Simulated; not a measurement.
# Calculated records

```json
{"subject": "Phonons of GaGeW in the AlB2 type", "lattice_ang": [[4.5146, -0.0, 0.0], [-2.2573, 3.9097, 0.0], [0.0, 0.0, 2.6207]], "atoms": [["W", 1.0, 1.0, 0.0], ["Ga", 0.3333, 0.6667, 0.5], ["Ge", 0.6667, 0.3333, 0.5]], "method": "DFT PBEsol, scalar-relativistic, plane waves, PAW; PAW set soft_1", "program": "unnamed code", "settings_of_one_run": "cutoff 420 eV, 6×6×9 k-mesh, Methfessel-Paxton occupations, smearing width 0.2 eV, 3×3×3 q-mesh, PAW set soft 1", "cost": "7 runs, 5.5 min in all on 4 threads of Arm Neoverse V2, shared host (the runs of this entry)", "notes": "The structure was built from a prototype and need not be the compound’s stable phase. The program’s warnings: vibrations at or below zero. No spin–orbit coupling, which matters for W. The structure is a hand-built model. The structure was built by hand as an ordered model, and its stability against other phases was not tested.", "results": {"phonon_run_of_the_rows_without_a_label_of_their_own": "PBEsol, q 3×3×3, k 6×6×9", "softest_mode_on_the_q_mesh": "-72.8 cm⁻¹ at q = (0.333, 0.333, 0)", "highest_frequency_solved_or_plainly_interpolated": "244 cm⁻¹"}}
```

[Logs are printed without paths, hosts, clocks, repeated set-up lines and the standing remarks that a program may print on its own settings, such as how far it seeks lower states.]

[Hosts, paths, dates, database ids (printed as entryN), source tags and the programs' standing remarks are cut or masked in the printed files.]
